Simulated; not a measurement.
## 3-layer bismuthene (AB) in a perpendicular field

Aim: how the 3-layer bismuthene (AB) screens a field along its normal, and what the field does to its bands. A positive field points along +c.

Main program and level: unnamed code; plane-wave DFT, PBE-D4, built-in PAW (set soft_1); PAW set soft_1, in the first sound run; inputs show where later runs differ.

## 1. The starting structure

The cell holds 6 atoms: 6 Bi. Cell: a = 4.340 Å, b = 4.340 Å, c = 53.420 Å, α = 90.0°, β = 90.0°, γ = 120.0°. Regions: layer 1: bismuthene, 2 atoms (2 Bi); layer 2: bismuthene, 2 atoms (2 Bi); layer 3: bismuthene, 2 atoms (2 Bi). Vacuum lies along c.

## 2. Relaxing the slab

The starting cell is a guess, so the in-plane lattice and the atoms are relaxed first, with the slab cut off from its images along the normal.

File input.yaml:

```yaml
crystal:
  lattice:
    - [4.34, 0.0, 0.0]
    - [-2.17, 3.7585502524, 0.0]
    - [0.0, 0.0, 53.4199999972]
  atoms:
    - { symbol: Bi, position: [0.6666666667, 0.3333333333, 0.3949831524] }
    - { symbol: Bi, position: [0.3333333333, 0.6666666667, 0.4275552228] }
    - { symbol: Bi, position: [0.0, 0.0, 0.4837139648] }
    - { symbol: Bi, position: [0.6666666667, 0.3333333333, 0.5162860352] }
    - { symbol: Bi, position: [0.6666666667, 0.3333333333, 0.5724447772] }
    - { symbol: Bi, position: [0.3333333333, 0.6666666667, 0.6050168476] }
  periodic: [true, true, false]
kpoints:
  mp_grid: { grid: [12, 12, 1] }
hamiltonian:
  xc: pbe
  dispersion: d4
  pseudopotentials: { kind: paw, paw: { folder: soft_1 } }
scf:
  occupations: { method: fermi_dirac, width: 0.05 }
  convergence: { dr2_threshold: 1.0e-09 }
relax:
  f_tol: 0.004
  max_steps: 90
  cell: {}
output:
  write_potential: true
  write_density: true
  volumetric_format: npy
```

On the command line:

```bash
$ dft run input.yaml --threads 4 --pin off --max-ram 6144MiB --backend cpu --events-out ev --progress --plain --runs-dir out
```

Numbers of over 12 decimals in the logs are rounded to 6 here.

The program printed:

```text
Warning: relax.cell: scf.convergence.dr2_threshold = 1e-9 eV is looser than the 1.33247936249e-10 eV advised for a relaxation that steers and ends on the stress (1e-10 eV for each atom of the cell: 6, times the square of relax.cell.stress_2d_tol = 0.05 N/m over 21.2 Å (the atoms' height at the walk's start and 5 Å past either face), 2.356e-2 GPa, over a crystal's default 0.05). What an SCF threshold leaves in a stress goes as its square root, and in the free energy as the threshold itself, and one threshold admits the most on a small cell: [figures from the program's tests cut] Set scf.convergence.dr2_threshold to 1.33247936249e-10 eV or tighter. [rest of the remark cut]
Engine: dft, aarch64-unknown-linux-gnu
Pseudopotentials: kind: paw
Pseudopotential: Bi, paw, valence charge 15, recommended cutoff 420 eV (normal), soft_1/Bi.paw
Functional definition: PBE
  parameter kappa = 0.804
  parameter beta = 0.066725
  exchange = pbe_x(kappa = kappa, mu = beta*pi^2/3)
  correlation = pbe_c(beta = beta)
Crystal: 6 atoms, lattice volume = 871.393 Å³
Basis set: ecut = 420 eV, 17165 PW (Γ), exchange–correlation on 60×60×720 points (8 copies of the dense FFT grid, shifted against one another)
Bands: 54, of which v1, the nominal top of the filled ones, is band 45 counted from 1 (44 counted from 0)
Symmetry: 6 space group operations
Space group: P3m1 (ITA 156), of the structure as read, at distance tolerance 9.6e-5 Å
k-points: 19 of 144 (time reversal used)
Non-local potential: Bi, projectors of the file, l = 0: 2, l = 1: 2, l = 2: 2, l = 3: 1
PAW form: soft (Blöchl's): semilocal exchange-correlation on the pseudo side does not see the compensation charge
PAW one-centre angular grid: Bi, 590 points (default); XC on 64 Gauss nodes
Initial density: superposition of atomic densities (neutral atoms: chi_scale 0, normalization atom)
Initial wavefunctions: pseudopotential atomic-orbital guess
Functional: x = pbe(κ = 0.804, μ = 0.219515), c = pbe(β = 0.066725)
iter 1 solved again at ethr=7.54e-4 eV; its pass at ethr=3.10e-3 eV (dr2=6.79e-1 eV) is discarded
SCF iter   1: F=—  HF=-74396.901156 eV  |F-HF|=—  |Δ(HF+E_count)|=         —  Δρ=6.83e-3  dr2=6.92e-1  ethr=7.54e-4  ⟨swp⟩=2.3  Hψ=7765  notcnv=0
preconditioner: auto → LDOS  [metal: Δε(μ)=0.038 eV  Ē_g=7.422 eV  σ=0.050 eV  W_gap=0.19  n_scr=120 (ndim 8)  ℏωp=6.7 eV  f_vac=0.708  D(μ)=1.54/eV (n_scr^D=8)  β→1.0]
SCF iter   2: F=—  HF=-74396.817036 eV  |F-HF|=—  |Δ(HF+E_count)|=   8.41e-2  Δρ=1.99e-3  dr2=1.47e-1  ethr=7.54e-4  ⟨swp⟩=4.8  Hψ=2393  notcnv=0
SCF iter   3: F=—  HF=-74396.820421 eV  |F-HF|=—  |Δ(HF+E_count)|=   3.39e-3  Δρ=1.61e-3  dr2=2.01e-1  ethr=1.64e-4  ⟨swp⟩=4.1  Hψ=2511  notcnv=0
SCF iter   4: F=—  HF=-74396.798994 eV  |F-HF|=—  |Δ(HF+E_count)|=   2.14e-2  Δρ=4.40e-4  dr2=4.56e-3  ethr=1.64e-4  ⟨swp⟩=2.8  Hψ=1452  notcnv=0  defer=2
SCF iter   5: F=—  HF=-74396.797720 eV  |F-HF|=—  |Δ(HF+E_count)|=   1.27e-3  Δρ=8.68e-5  dr2=2.75e-4  ethr=5.07e-6  ⟨swp⟩=3.1  Hψ=2230  notcnv=0  defer=2
SCF iter   6: F=—  HF=-74396.797733 eV  |F-HF|=—  |Δ(HF+E_count)|=   1.38e-5  Δρ=2.64e-5  dr2=1.72e-5  ethr=3.05e-7  ⟨swp⟩=3.1  Hψ=1931  notcnv=0  defer=2
SCF iter   7: F=—  HF=-74396.797761 eV  |F-HF|=—  |Δ(HF+E_count)|=   2.75e-5  Δρ=9.92e-6  dr2=2.93e-6  ethr=1.91e-8  ⟨swp⟩=3.1  Hψ=1838  notcnv=0  defer=2
SCF iter   8: F=—  HF=-74396.797941 eV  |F-HF|=—  |Δ(HF+E_count)|=   1.80e-4  Δρ=3.65e-6  dr2=2.30e-7  ethr=3.25e-9  ⟨swp⟩=2.8  Hψ=1957  notcnv=0  defer=2
SCF iter   9: F=—  HF=-74396.797941 eV  |F-HF|=—  |Δ(HF+E_count)|=   2.53e-7  Δρ=9.49e-7  dr2=1.37e-8  ethr=2.55e-10  ⟨swp⟩=3.3  Hψ=2137  notcnv=0  defer=2
SCF iter  10: F=—  HF=-74396.797941 eV  |F-HF|=—  |Δ(HF+E_count)|=   3.82e-8  Δρ=2.81e-7  dr2=1.33e-9  ethr=1.52e-11  ⟨swp⟩=3.2  Hψ=2092  notcnv=0  defer=2
SCF iter  11: F=-74396.797941 eV  HF=-74396.797941 eV  |F-HF|=9.31e-10  |Δ(HF+E_count)|=   3.33e-9  Δρ=7.20e-8  dr2=4.58e-11  ethr=1.11e-12  ⟨swp⟩=10.4  Hψ=7157  notcnv=0
SCF 1 converged in 11 iterations: F = -74396.797941 eV  dr2 = 4.58e-11
  greatest PAW one-centre occupation: 0.987 electrons in one spin orbital (limit 2), on the Bi atom at site 2 (counted from 0), in its partial waves of l = 2
relax step   1: F+E_penalty+E_count = -74396.79794099 eV  Δ(F+E_penalty+E_count) = +0.000e0 eV  max|allowed force component| = 1.268e0 eV/Å  Δτ_max = 0.0000 Å  P = -0.299 N/m  Ω = 871.393 Å³  fix = [c, alpha, beta]  reactions: c +0.000 N/m  (11 SCF iters, accepted)
Crystal: 6 atoms, lattice volume = 872.739 Å³
Basis set: ecut = 420 eV, 17189 PW (Γ), exchange–correlation on 60×60×720 points (8 copies of the dense FFT grid, shifted against one another)
Initial density: handed on by an earlier stage of this run
Initial wavefunctions: those handed on with the density
iter 1 solved again at ethr=7.26e-5 eV; its pass at ethr=3.10e-3 eV (dr2=6.53e-2 eV) is discarded
SCF iter   1: F=—  HF=-74397.060542 eV  |F-HF|=—  |Δ(HF+E_count)|=         —  Δρ=2.37e-3  dr2=6.51e-2  ethr=7.26e-5  ⟨swp⟩=2.6  Hψ=5870  notcnv=0
preconditioner: auto → LDOS  [metal: Δε(μ)=0.098 eV  Ē_g=7.714 eV  σ=0.050 eV  W_gap=0.42  n_scr=120 (ndim 8)  ℏωp=6.8 eV  f_vac=0.713  D(μ)=1.42/eV (n_scr^D=8)  β→1.0]
SCF iter   2: F=—  HF=-74397.065966 eV  |F-HF|=—  |Δ(HF+E_count)|=   5.42e-3  Δρ=9.58e-4  dr2=8.10e-2  ethr=7.23e-5  ⟨swp⟩=3.9  Hψ=2275  notcnv=0
SCF iter   3: F=—  HF=-74397.057892 eV  |F-HF|=—  |Δ(HF+E_count)|=   8.07e-3  Δρ=4.43e-4  dr2=1.27e-2  ethr=7.23e-5  ⟨swp⟩=3.0  Hψ=1505  notcnv=0
SCF iter   4: F=—  HF=-74397.056743 eV  |F-HF|=—  |Δ(HF+E_count)|=   1.15e-3  Δρ=1.34e-4  dr2=3.80e-4  ethr=1.41e-5  ⟨swp⟩=2.6  Hψ=1389  notcnv=0
SCF iter   5: F=—  HF=-74397.056626 eV  |F-HF|=—  |Δ(HF+E_count)|=   1.17e-4  Δρ=3.19e-5  dr2=5.29e-5  ethr=4.23e-7  ⟨swp⟩=3.0  Hψ=2059  notcnv=0
SCF iter   6: F=—  HF=-74397.056644 eV  |F-HF|=—  |Δ(HF+E_count)|=   1.74e-5  Δρ=1.72e-5  dr2=1.41e-5  ethr=5.88e-8  ⟨swp⟩=2.2  Hψ=1881  notcnv=0
SCF iter   7: F=—  HF=-74397.056647 eV  |F-HF|=—  |Δ(HF+E_count)|=   3.54e-6  Δρ=4.50e-6  dr2=5.03e-7  ethr=1.57e-8  ⟨swp⟩=3.1  Hψ=1973  notcnv=0
SCF iter   8: F=—  HF=-74397.056838 eV  |F-HF|=—  |Δ(HF+E_count)|=   1.91e-4  Δρ=1.30e-6  dr2=7.57e-8  ethr=5.59e-10  ⟨swp⟩=3.1  Hψ=2186  notcnv=0
SCF iter   9: F=—  HF=-74397.056838 eV  |F-HF|=—  |Δ(HF+E_count)|=   4.06e-8  Δρ=4.80e-7  dr2=4.55e-9  ethr=8.41e-11  ⟨swp⟩=2.3  Hψ=1337  notcnv=0
SCF iter  10: F=-74397.056838 eV  HF=-74397.056838 eV  |F-HF|=4.63e-9  |Δ(HF+E_count)|=   1.58e-8  Δρ=2.00e-7  dr2=4.19e-10  ethr=1.11e-12  ⟨swp⟩=11.6  Hψ=7608  notcnv=0
SCF 2 converged in 10 iterations: F = -74397.056838 eV  dr2 = 4.19e-10
[...]
SCF 3 converged in 10 iterations: F = -74397.123945 eV  dr2 = 1.22e-10
relax step   3: F+E_penalty+E_count = -74397.12394525 eV  Δ(F+E_penalty+E_count) = -6.711e-2 eV  max|allowed force component| = 1.448e-1 eV/Å  Δτ_max = 0.1340 Å  P = +0.187 N/m  Ω = 871.598 Å³  energy of the carried Pulay correction = -3.839e-6 eV  fix = [c, alpha, beta]  reactions: c +0.000 N/m  (10 SCF iters, accepted)
[...]
relax step   4: F+E_penalty+E_count = -74397.13294422 eV  Δ(F+E_penalty+E_count) = -8.999e-3 eV  max|allowed force component| = 8.438e-2 eV/Å  Δτ_max = 0.1540 Å  P = -0.066 N/m  Ω = 886.512 Å³  energy of the carried Pulay correction = -2.806e-4 eV  fix = [c, alpha, beta]  reactions: c -0.000 N/m  (10 SCF iters, accepted)
[...]
relax step   5: F+E_penalty+E_count = -74397.13713660 eV  Δ(F+E_penalty+E_count) = -4.192e-3 eV  max|allowed force component| = 3.916e-2 eV/Å  Δτ_max = 0.0717 Å  P = -0.030 N/m  Ω = 880.617 Å³  energy of the carried Pulay correction = -1.717e-4 eV  fix = [c, alpha, beta]  reactions: c -0.000 N/m  (9 SCF iters, accepted)
[...]
relax step   6: F+E_penalty+E_count = -74397.13765515 eV  Δ(F+E_penalty+E_count) = -5.185e-4 eV  max|allowed force component| = 5.497e-3 eV/Å  Δτ_max = 0.0147 Å  P = +0.010 N/m  Ω = 880.551 Å³  energy of the carried Pulay correction = -1.705e-4 eV  fix = [c, alpha, beta]  reactions: c +0.000 N/m  (9 SCF iters, accepted)
[...]
relax step   7: F+E_penalty+E_count = -74397.13767722 eV  Δ(F+E_penalty+E_count) = -2.207e-5 eV  max|allowed force component| = 1.108e-2 eV/Å  Δτ_max = 0.0087 Å  P = -0.018 N/m  Ω = 880.633 Å³  energy of the carried Pulay correction = -1.720e-4 eV  fix = [c, alpha, beta]  reactions: c -0.000 N/m  (8 SCF iters, accepted)
[...]
relax step   8: F+E_penalty+E_count = -74397.13769021 eV  Δ(F+E_penalty+E_count) = -1.299e-5 eV  max|allowed force component| = 1.347e-4 eV/Å  Δτ_max = 0.0015 Å  P = -0.001 N/m  Ω = 880.541 Å³  energy of the carried Pulay correction = -1.703e-4 eV  fix = [c, alpha, beta]  reactions: c -0.000 N/m  (6 SCF iters, accepted)
Initial wavefunctions: pseudopotential atomic-orbital guess (no wavefunctions were taken with the density)
iter 1 solved again at ethr=4.37e-7 eV; its pass at ethr=3.10e-3 eV (dr2=3.94e-4 eV) is discarded
SCF iter   1: F=—  HF=-74397.135783 eV  |F-HF|=—  |Δ(HF+E_count)|=         —  Δρ=3.92e-5  dr2=3.62e-7  ethr=4.37e-7  ⟨swp⟩=5.2  Hψ=10338  notcnv=0
eigensolver tolerance schedule: the retry pair's looser diagonalisation over-reported the residual by 1085.35 of it (diagonalisation noise at 0.18 of the residual, at the tolerance the schedule requests for it); recorded, not acted on — ethr = c·dr2/N_el stays at c = 1.0e-1
SCF iter   2: F=—  HF=-74397.137865 eV  |F-HF|=—  |Δ(HF+E_count)|=   2.08e-3  Δρ=1.10e-6  dr2=1.57e-7  ethr=4.02e-10  ⟨swp⟩=4.7  Hψ=3138  notcnv=0
SCF iter   3: F=—  HF=-74397.137862 eV  |F-HF|=—  |Δ(HF+E_count)|=   3.07e-6  Δρ=1.24e-6  dr2=1.27e-7  ethr=1.74e-10  ⟨swp⟩=2.6  Hψ=1227  notcnv=0
SCF iter   4: F=—  HF=-74397.137863 eV  |F-HF|=—  |Δ(HF+E_count)|=   1.64e-6  Δρ=3.68e-7  dr2=4.59e-9  ethr=1.41e-10  ⟨swp⟩=2.0  Hψ=1186  notcnv=0
SCF iter   5: F=—  HF=-74397.137864 eV  |F-HF|=—  |Δ(HF+E_count)|=   9.29e-7  Δρ=1.84e-7  dr2=1.19e-9  ethr=5.10e-12  ⟨swp⟩=3.3  Hψ=1707  notcnv=0
SCF iter   6: F=-74397.137865 eV  HF=-74397.137864 eV  |F-HF|=2.38e-7  |Δ(HF+E_count)|=   2.48e-7  Δρ=1.05e-7  dr2=2.75e-10  ethr=1.11e-12  ⟨swp⟩=14.8  Hψ=7440  notcnv=0
SCF 9 converged in 6 iterations: F = -74397.137865 eV  dr2 = 2.75e-10
relax step   9: F+E_penalty+E_count = -74397.13786473 eV  Δ(F+E_penalty+E_count) = -1.745e-4 eV  max|allowed force component| = 1.383e-4 eV/Å  Δτ_max = 0.0000 Å  P = -0.000 N/m  Ω = 880.541 Å³  fix = [c, alpha, beta]  reactions: c -0.000 N/m  stress off target by 2.98e-4 N/m on what of the cell is left free  SCF on the basis re-selected at this cell (its energy is not comparable with the rows above)  (6 SCF iters)
basis re-selected at this cell: Δ(F+E_penalty+E_count) = -1.745e-4 eV, ΔP = +0.000 N/m vs the last step (what re-selecting the basis moved, of the pressure what is left beyond the Pulay correction that the steps carried, after the strain that the cell walked since its last selection, with what the two solves' SCF thresholds leave and, on support functions, any second-order correction that the steps lacked; it is no m [...]
WARN: The input density's exchange-correlation potential varies sharply where the density is thin. Do not read a vacuum level from v_tot or v_xc, or from such a field of the output density. On a cell that repeats whose density bears no net charge and no dipole along the vacuum's axis use v_es (v_loc + v_h of the components); under efield.dipole_correction with no amplitude use v_es + v_field, which holds any external [...]
SCF converged after 6 iterations
Free energy (F): -74397.137865 eV
Harris-Foulkes:  -74397.137864 eV  (|F-HF|=2.38e-7)
Internal energy: -74397.127589 eV  (E = F + TS)
E sigma→0 (E₀):  -74397.132727 eV
Entropy (-TS):   -0.010276 eV (-1.713 meV/atom)
Fermi energy:    -3.760390 eV
--- Per-component energies (eV) ---
  E_band       = -1882.347156
  E_kinetic    = 1524.520386
  E_local      = -398873.061207  (includes V_loc(G=0)·N_el)
  E_nonlocal   = 2447.584330
  E_hartree    = 197785.063998
  E_xc         = -906.391000
  E_vxc        = -782.253948  (∫ρ·V_xc dr)
  E_paw        = -63980.912097  (= ΣΔE_a)
  E_vpaw       = -1769.268984  (= ΣTr[D̂ρ^β])
  E_aug_tail   = 0.001252  (compensation charges beyond the density's cutoff)
  E_ewald      = 187608.332382
  E_disp       = -2.265632  (pairwise vdW)
  E_smearing   = -0.010276  (= −TS)
  E_closure    = 0.000000  (closes the sum)
  Σ components = -74397.137865   (vs F -74397.137865, Δ=0.00e0)
--- Forces (eV/Å), atoms counted from 1 ---
  atom   1  Bi     0.00000000     0.00000000    -0.00001494
  atom   2  Bi    -0.00000000    -0.00000000     0.00000719
  atom   3  Bi     0.00000000     0.00000000     0.00002955
  atom   4  Bi    -0.00000000    -0.00000000     0.00011375
  atom   5  Bi    -0.00000000    -0.00000000     0.00000460
  atom   6  Bi    -0.00000000    -0.00000000    -0.00013795
  max |Σ_I F_I| component: 2.20e-6 eV/Å
--- 2D stress c σ (N/m, compression-positive) ---
       -0.000298      -0.000000       0.000000
        0.000000      -0.000298      -0.000000
        0.000000      -0.000000      -0.000000
  P = ½ c Tr σ = -0.0003 N/m
--- Band table (eV; the first three rows and the last of 19) ---
  k-point 0: bands = [... 41 lower, -4.3488, -4.2118, -4.2118, -4.1984, -4.0095, -2.7449, -2.3028, -2.3028, ... 5 higher]
  k-point 1: bands = [... 41 lower, -4.4818, -4.4507, -4.3107, -3.7563, -3.3208, -2.8663, -2.3323, -2.1895, ... 5 higher]
  k-point 2: bands = [... 41 lower, -4.8051, -4.6602, -4.5766, -4.1597, -3.1832, -2.8933, -2.2500, -1.9933, ... 5 higher]
  k-point 18: bands = [... 41 lower, -6.2841, -6.1237, -6.0336, -5.3936, -3.1203, -2.9001, -2.5394, -2.1872, ... 5 higher]
  the weakly bound empty levels are not read free of the cell's end (no_gap_told)
--- Relaxed structure (8 steps of the walk, 8 accepted, 1 SCFs on fresh bases) ---
  F+E_penalty+E_count = -74397.13786473 eV   max|allowed force component| = 1.383e-4 eV/Å   (the final SCF, on the basis selected at the relaxed cell)
  cell:  # Å, volume = 880.5410 Å³
    - [4.362722, 0, 0]
    - [-2.181361, 3.778228, 0]
    - [0, 0, 53.4199999972]
  atoms:
    - { symbol: Bi, position: [0.666667, 0.333333, 0.399111] }
    - { symbol: Bi, position: [0.333333, 0.666667, 0.431048] }
    - { symbol: Bi, position: [-2.4671622769088904e-17, -1.850371707681668e-17, 0.477331] }
    - { symbol: Bi, position: [0.666667, 0.333333, 0.509220] }
    - { symbol: Bi, position: [0.666667, 0.333333, 0.575646] }
    - { symbol: Bi, position: [0.333333, 0.666667, 0.607644] }
```

The job ended after 2.9 min (4 threads of Arm Neoverse V2, shared host; peak memory 1.7 GiB; 12 min of CPU time).

The steps of the relaxation:

```tsv
step	energy less that of the first step (eV)	largest force component (eV/Å)	volume (Å³)
1	0.0000	1.2679	871.39
2	-0.2589	0.3960	872.74
3	-0.3260	0.1448	871.60
4	-0.3350	0.0844	886.51
5	-0.3392	0.0392	880.62
6	-0.3397	0.0055	880.55
7	-0.3397	0.0111	880.63
8	-0.3397	0.0001	880.54
9*	-0.3399	0.0001	880.54
```

Relaxation steps marked * repeat the geometry before them on a plane-wave basis chosen anew for their cell, so energy and pressure can jump there.

Forces are held to the 6 operations that the run works with; a distortion that breaks them can't arise in this run.

```tsv
cell as run	before	after	change
a (Å)	4.340	4.363	+0.5 %
b (Å)	4.340	4.363	+0.5 %
```

The atoms that moved most (Å, along periodic axes as changes of fractional coordinates times the final cell, across vacuum about the mean position):

```tsv
atom	dx	dy	dz	length
Bi4	0.000	0.000	-0.377	0.377
Bi3	0.000	0.000	-0.341	0.341
Bi1	0.000	0.000	0.220	0.220
Bi2	0.000	0.000	0.187	0.187
Bi5	0.000	0.000	0.171	0.171
Bi6	0.000	0.000	0.140	0.140
```

Numbers from this step:

```
energy at zero smearing : -74397.1327 eV
```

The lattice constant a goes from 4.340 to 4.363 Å.

(Continued in part 2 of 3.)

[Logs are printed without paths, hosts, clocks, repeated set-up lines and the standing remarks that a program may print on its own settings, such as how far it seeks lower states.]

[Hosts, paths, dates, database ids (printed as entryN), source tags and the programs' standing remarks are cut or masked in the printed files.]

[Maps of the electrostatic potential energy from the program leave out the sawtooth potential of an applied field or a dipole correction, so their vacuum need not be flat; planar profiles and work functions include it.]
